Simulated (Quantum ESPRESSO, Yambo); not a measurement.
# Quasiparticle gap of WSeS (2H monolayer (Janus)) in Yambo, part 3 of 3

How does a plane-wave GW calculation on WSeS (2H monolayer (Janus)) run from the first input to the gap?

Quantum ESPRESSO 7.5 and Yambo 5.3.0; PBE and many-body steps on it, plane waves. Known limits of the many-body steps: not at the basis limit.

So far. Step 3 (Bands along the symmetry lines): The gap is 1.429 eV, as in the run before at this level. Step 4 (Empty states on the mesh, 6×6×1 mesh, 202 bands): On this mesh the gap is 1.429 eV.

### Step 6. Screening and self-energy, 6×6×1 mesh, 202 bands, screening to 108.8 eV

Now the one-shot GW correction: screening in the RPA, then the self-energy of the levels asked for.

This step: G0W0 on PBE with spin-orbit coupling, plane waves, norm-conserving pseudopotentials.

File gw3.in:

```
HF_and_locXC
gw0
dyson
ppa
em1d
rim_cut
rim_w
RandQpts= 3000000
RandGvec= 100 RL
CUTGeo= "slab z"
RandGvecW= 9 RL
EXXRLvcs= 104 Ry
VXCRLvcs= 416 Ry
Chimod= "HARTREE"
% BndsRnXp
 1 | 202 |
%
NGsBlkXp= 8 Ry
% LongDrXp
 1 | 1 | 0 |
%
% GbndRnge
 1 | 202 |
%
DysSolver= "n"
ExtendOut
PPAPntXp= 27.21138 eV
% QPkrange
 7 | 7 | 41 | 48 |
 1 | 1 | 41 | 48 |
%
```

Run with:

```bash
OMP_NUM_THREADS=1 mpirun -n 4 yambo -F gw3.in -J gw3 -C gw3 > gw3.log
```

The program printed:

```text
 Yambo, version 5.3.0

 [02] CORE Variables Setup
 =========================

  [... cell, symmetries and grids as in the set-up ...]

  [02.05] Energies & Occupations
  ==============================

  [X] === General ===
  [X] Electronic Temperature                        :  0.000000  0.000000 [eV K]
  [X] Bosonic    Temperature                        :  0.000000  0.000000 [eV K]
  [X] Finite Temperature mode                       : no
  [X] El. density                                   :  0.30013E+24 [cm-3]
  [X] Fermi Level                                   :  1.764909 [eV]

  [X] === Gaps and Widths ===
  [X] Conduction Band Min                           :  1.428678 [eV]
  [X] Valence Band Max                              :  0.000000 [eV]
  [X] Filled Bands                                  :   44
  [X] Empty Bands                                   :   45  202
  [X] Direct Gap                                    :  1.428678 [eV]
  [X] Direct Gap localized at k                     :   7
  [X] Indirect Gap                                  :  1.428678 [eV]
  [X] Indirect Gap between kpts                     :   7   7
  [X] Last valence band width                       :  1.262127 [eV]
  [X] 1st conduction band width                     :  1.145629 [eV]

 [03] Transferred momenta grid and indexing
 ==========================================

 IBZ Q-points                                      :   7
 BZ  Q-points                                      :   36

 K/Q-points units:
 rlu = crystal or reduced units; cc = cartesian coordinates; iku = interal k-units

 Q [1]          [rlu]:  0.000000  0.000000  0.000000
 Q [2]          [rlu]: -0.21160E-16  0.16667       0.0000
 Q [3]          [rlu]: -0.42320E-16  0.33333       0.0000
 Q [4]          [rlu]:  0.63480E-16 -0.50000       0.0000
 Q [5]          [rlu]:  0.166667  0.166667  0.000000
 Q [6]          [rlu]:  0.166667  0.333333  0.000000
 Q [7]          [rlu]:  0.333333  0.333333  0.000000

 [04] Coloumb potential Random Integration (RIM)
 ===============================================

 Performing RIM of v_slab

  [04.01] RIM initialization
  ==========================

  * Diagonal components only detected *

  8 x (sBL volume)        :  0.055716 [a.u.]
  sBZ random points       :  3000000
  Points outside the sBZ  :  24001124
  RL volume               :  0.250724 [a.u.]
  Integrated volume       :  0.250712 [a.u.]

  [04.02] RIM integrals
  =====================

  Gamma point sphere radius             :  0.046191 [a.u.]
  Points outside the sphere             :  2398760
  [Int_sBZ(q=0) 1/q^2]*(Vol_sBZ)^(-1/3) =:  7.607695
                                 should be <:  7.795600

  Summary of Coulomb integrals for non-metallic bands |Q|[au] RIM/Bare

  Q [1] 0.100000E-4 0.975896 * Q [2] 0.196721 1.061107
  Q [5] 0.340731 1.039450 * Q [3] 0.393442 1.032006
  Q [6] 0.520475 1.019573 * Q [4] 0.590163 1.015582
  Q [7] 0.681461 1.011505
  Non-periodic chartesian directions : none
  Optical renormalization            :  30.23562 [au]
  Polarizability dimension           : length

 [05] Coloumb potential CutOffslab
 =================================

 Cut directionsZ
 Slab Cutoff:Z
 Symmetry test passed : yes

 [06] Dipoles
 ============

  [06.01] Setup: observables and procedures
  =========================================

  [WARNING] [x,Vnl] slows the Dipoles computation. To neglect it rename the ns.kb_pp file

 [07] Dynamic Dielectric Matrix (PPA)
 ====================================

 [WR./gw3//ndb.pp]---------------------------------------------------------------
  Brillouin Zone Q/K grids (IBZ/BZ)                :    7   36    7   36
  RL vectors                                       :  21345 [WF]
  Coulomb cutoff potential                         : slab z
  Electronic Temperature                           :  0.000000 [K]
  Bosonic    Temperature                           :  0.000000 [K]
  PPA    diel. fun.  energies                      : Perdew, Burke & Ernzerhof(X)+Perdew, Burke & Ernzerhof(C)
  wavefunctions                                    : Perdew, Burke & Ernzerhof(X)+Perdew, Burke & Ernzerhof(C)
  Global Gauge                                     : length
  X matrix size                                    :   393
  X band range                                     :    1  202
  X e/h energy range                               : -1.000000 -1.000000 [eV]
  X Time ordering                                  : R
  X Hxc Kernel                                     : HARTREE
  X Drude frequency                                :  0.000000  0.000000
  X poles                                          :  100.0000 [o/o]
  RL vectors in the sum                            :  21345
  [r,Vnl] included                                 : yes
  Field direction                                  :  0.707107E-5  0.707107E-5   0.00000
  BZ energy Double Grid                            : no
  BZ energy DbGd points                            : 0
  BZ Q point size factor                           : -1.000000
  X Optical Averaged directions                    : none

 [08] Local Exchange-Correlation + Non-Local Fock
 ================================================

 [VXC] Plane waves :  141497
 [EXS] Plane waves :  17607

 QP @ state[ 1 ] K range:  1  1
 QP @ state[ 1 ] b range:   41   48
 QP @ state[ 2 ] K range:   7   7
 QP @ state[ 2 ] b range:   41   48

 [xc] Functional : Perdew, Burke & Ernzerhof(X)+Perdew, Burke & Ernzerhof(C)
 [xc] LIBXC used to calculate xc functional
  PP Number of Atomic Species                      :  3
  NLCC RL compoments                               :  141497
  PP Number of Atomic Species                      :  3
  NLCC RL compoments                               :  141497

 [xc] E_xc :  -35.18022 [Ha]
      E_xc :  -70.36044 [Ry]

  Local XC kind (lXC) : Perdew, Burke & Ernzerhof(X)+Perdew, Burke & Ernzerhof(C)
  Non-Local XC kind (nlXC) : Hartree-Fock

  Corrections @ K [1] :  [eV]
 <41|nlXC|41> = -17.16237 -0.36642E-17 <41|lXC|41> = -15.80909  0.19332E-17
 <42|nlXC|42> = -17.16237  0.84789E-17 <42|lXC|42> = -15.80909 -0.24201E-17
 <43|nlXC|43> = -15.15842  0.83342E-17 <43|lXC|43> = -14.39049 -0.94408E-16
 <44|nlXC|44> = -15.15840 -0.33368E-19 <44|lXC|44> = -14.39048  0.000000
 <45|nlXC|45> = -11.04481 -0.52677E-17 <45|lXC|45> = -15.49227 -0.16226E-16
 <46|nlXC|46> = -11.04482 -0.28631E-17 <46|lXC|46> = -15.49227  0.28028E-16
 <47|nlXC|47> = -10.91484 -0.17293E-19 <47|lXC|47> = -15.30504  0.86412E-17
 <48|nlXC|48> = -10.91484 -0.17882E-17 <48|lXC|48> = -15.30504  0.19275E-16

  Corrections @ K [7] :  [eV]
 <41|nlXC|41> = -17.56696  0.93514E-19 <41|lXC|41> = -14.59966 -0.94408E-16
 <42|nlXC|42> = -17.46911 -0.55650E-17 <42|lXC|42> = -14.53730 -0.18882E-15
 <43|nlXC|43> = -15.97813 -0.49440E-17 <43|lXC|43> = -15.42906  0.44254E-17
 <44|nlXC|44> = -15.10451  0.81922E-17 <44|lXC|44> = -14.93043 -0.16521E-15
 <45|nlXC|45> = -11.89589  0.30724E-17 <45|lXC|45> = -16.21787 -0.94408E-16
 <46|nlXC|46> = -12.07028 -0.77860E-18 <46|lXC|46> = -16.24927  0.94408E-16
 <47|nlXC|47> = -9.558684  0.11407E-17 <47|lXC|47> = -14.45031  0.70806E-16
 <48|nlXC|48> = -9.978463 -0.21898E-17 <48|lXC|48> = -14.87455  0.000000

  [08.01] Hartree-Fock occupations report
  =======================================

  [Hartree-Fock] === General ===
  [Hartree-Fock] Electronic Temperature             :  0.000000  0.000000 [eV K]
  [Hartree-Fock] Bosonic    Temperature             :  0.000000  0.000000 [eV K]
  [Hartree-Fock] Finite Temperature mode            : no
  [Hartree-Fock] El. density                        :  0.30013E+24 [cm-3]
  [Hartree-Fock] Fermi Level                        :  1.764909 [eV]

  [Hartree-Fock] === Gaps and Widths ===
  [Hartree-Fock] Conduction Band Min                :  1.475242 [eV]
  [Hartree-Fock] Valence Band Max                   : -0.174082 [eV]
  [Hartree-Fock] Filled Bands                       :   44
  [Hartree-Fock] Empty Bands                        :   45  202
  [Hartree-Fock] Direct Gap                         :  2.284216 [eV]
  [Hartree-Fock] Direct Gap localized at k          :   5
  [Hartree-Fock] Indirect Gap                       :  1.649324 [eV]
  [Hartree-Fock] Indirect Gap between kpts          :   7   5
  [Hartree-Fock] Last valence band width            :  1.088045 [eV]
  [Hartree-Fock] 1st conduction band width          :  5.546516 [eV]

 [09] Dyson equation: Newton solver
 ==================================

  [09.01] RIM-W interpolation
  ===========================

  [WARNING] RIM-W works only for 2D semiconductors with slab cutoff
  Found compatible q grid: 2D
  q_min[ 1 ]:  0.16667      0.13640E-11   0.0000     [rlu]
   0.166667  0.083333  0.000000 [iku]
  q_min[ 2 ]:  0.21160E-16  0.16667       0.0000     [rlu]
   0.11833E-10  0.16667       0.0000     [iku]
  G-vectors :   9
  G-vectors loaded:   63
  Number of interpolated frequencies:  2

  Evaluating coefficients q = 0
  Evaluating coefficients q = 0

  [09.02] RIM-W integrals
  =======================

  8 x (sBL volume)        :  0.055716 [a.u.]
  sBZ random points       :  3000000
  Points outside the sBZ  :  24001124
  RL volume               :  0.250724 [a.u.]
  Integrated volume       :  0.250712 [a.u.]

  [09.03] RIM integrals
  =====================

  Comparison between head Wc = W - v averages: < Wc > [au] RIM-W/RIM

   < -Wc [Q = 1] > 0.420445E-1 0.622770E-4 * < -Wc [Q = 2] > 0.005386 0.005178
   < -Wc [Q = 3] > 0.940688E-3 0.922127E-3 * < -Wc [Q = 4] > 0.317689E-3 0.314307E-3
   < -Wc [Q = 5] > 0.001370 0.001336 * < -Wc [Q = 6] > 0.448612E-3 0.443456E-3
   < -Wc [Q = 7] > 0.214109E-3 0.212646E-3

  Comparison between head Wc = W - v averages: < Wc > [au] RIM-W/RIM

   < -Wc [G = 1,G`=0] > 0.420445E-1 0.622770E-4 * < -Wc [G = 2,G`=0] >-0.002784 0.000000
   < -Wc [G = 3,G`=0] >-0.002784 0.000000 * < -Wc [G = 4,G`=0] > 0.221560E-4  0.00000
   < -Wc [G = 5,G`=0] > 0.221580E-4  0.00000 * < -Wc [G = 6,G`=0] > 0.170872E-3  0.00000
   < -Wc [G = 7,G`=0] > 0.170872E-3  0.00000 * < -Wc [G = 8,G`=0] >-0.320899E-4  0.00000
   < -Wc [G = 9,G`=0] >-0.320904E-4  0.00000

 [10] G0W0 (W PPA)
 =================

 [  GW  ] Bands range     :    1  202
 [GW/PPA] G damping       :  0.100000 [eV]

 QP @ state[ 1 ] K range:  1  1
 QP @ state[ 1 ] b range:   41   48
 QP @ state[ 2 ] K range:   7   7
 QP @ state[ 2 ] b range:   41   48

  Sc/G bands                                       :    1  202
  Sc/G damping                                     :  0.100000 ev
  Sc bands terminator                              : no
  Sx RL components                                 :  17607

  QP @ state[ 1 ] K range                          :  1  1
  QP @ state[ 1 ] b range                          :   41   48
  QP @ state[ 2 ] K range                          :   7   7
  QP @ state[ 2 ] b range                          :   41   48
  GF energies kind                                 : Perdew, Burke & Ernzerhof(X)+Perdew, Burke & Ernzerhof(C)
  GF WF`s kind                                     : Perdew, Burke & Ernzerhof(X)+Perdew, Burke & Ernzerhof(C)
  Xs energies kind                                 : Perdew, Burke & Ernzerhof(X)+Perdew, Burke & Ernzerhof(C)
  Xs WF`s kind                                     : Perdew, Burke & Ernzerhof(X)+Perdew, Burke & Ernzerhof(C)

 [14] Game Over & Game summary
```

This step gave:

```yaml
g0w0_gap_on_the_points_computed: 2.405 eV
starting_gap_on_the_mesh: 1.429 eV
k_of_the_valence_top: 0.3333, 0.3333, 0
k_of_the_conduction_bottom: 0.3333, 0.3333, 0
least_direct_g0w0_gap_on_the_computed_points: 2.405 eV
z_at_the_valence_top: 0.7545
z_at_the_conduction_bottom: 0.7501
```

The gap on the mesh goes from 1.43 eV to 2.40 eV, a correction of +0.98 eV.

Limits: finite bands, cutoff and mesh. v1 is the top filled band, c1 the lowest empty one. Levels before and after the correction, in eV, zero at the valence-band top of each column:

```
           conduction bottom  valence top
Kohn-Sham               1.43         0.00
     G0W0               2.40         0.00
```

```
                        level  energy (eV)
Kohn-Sham  (0.333 0.333 0) v4       -2.592
Kohn-Sham  (0.333 0.333 0) v3       -2.521
Kohn-Sham  (0.333 0.333 0) v2       -0.443
Kohn-Sham  (0.333 0.333 0) v1        0.000
Kohn-Sham  (0.333 0.333 0) c1        1.429
Kohn-Sham  (0.333 0.333 0) c2        1.460
Kohn-Sham  (0.333 0.333 0) c3        2.861
Kohn-Sham  (0.333 0.333 0) c4        2.865
     G0W0  (0.333 0.333 0) v4       -3.065
     G0W0  (0.333 0.333 0) v3       -3.003
     G0W0  (0.333 0.333 0) v2       -0.403
     G0W0  (0.333 0.333 0) v1        0.000
     G0W0  (0.333 0.333 0) c1        2.405
     G0W0  (0.333 0.333 0) c2        2.428
     G0W0  (0.333 0.333 0) c3        3.752
     G0W0  (0.333 0.333 0) c4        3.783
```

### Step 7. Where the time went

Times are wall times on the hardware named with each run, good to a factor of about two.

```
                          step     time  memory (GiB)
                  ground state  4.5 min           2.2
bands along the symmetry lines     97 s           1.2
      empty states on the mesh  3.7 min           2.8
```

### Step 8. Results

```yaml
pbe_gap: 1.43 eV, direct
g0w0_gap_on_the_mesh: 2.40 eV
gw_settings: 6×6×1 mesh, 202 bands, screening to 108.8 eV, Godby-Needs plasmon pole
known_limits: not at the basis limit
```

What this shows: G0W0 moves the gap on the mesh from 1.43 eV to 2.40 eV (+0.98 eV), with Z of 0.75 and 0.75 at the edges. Only 2 of the mesh's irreducible points were corrected, so a valley elsewhere could overtake. The dearest step here is «screening and self-energy». Against experiment, by G0W0@PBE: the direct gap of 2.40 eV lies +0.56 eV from the measured 1.84 eV (exciton, 300 K, 2024). An exciton line or allowed optical edge lies below the quasiparticle gap by the binding energy; a forbidden edge can push the onset above it. The computed sheet is free-standing; a substrate or cover screens it further and lowers both gap and binding, while the exciton line moves little. The calculation has static nuclei and no excitons; a measured gap holds zero-point and thermal motion, which mostly lowers it. Bands and cutoff are finite, so the gap is not at the basis limit. The miss can reach some tenths of an eV and take either sign; the mesh is an error of its own. In the G0W0 run levels were corrected at 2 k points alone, so a gap called «on the mesh» is the least over those, and an edge elsewhere would be missed.

[Paths, hosts, dates, memory and timing lines, banners, echoed tables and standing remarks are left out of the program output.]

[Logs are printed without paths, hosts, clocks, repeated set-up lines and the standing remarks that a program may print on its own settings, such as how far it seeks lower states.]

[Runs of the session that timed out or met a known fault of the program may be left out.]

[Hosts, paths, dates, database ids (printed as entryN), source tags and the programs' standing remarks are cut or masked in the printed files.]
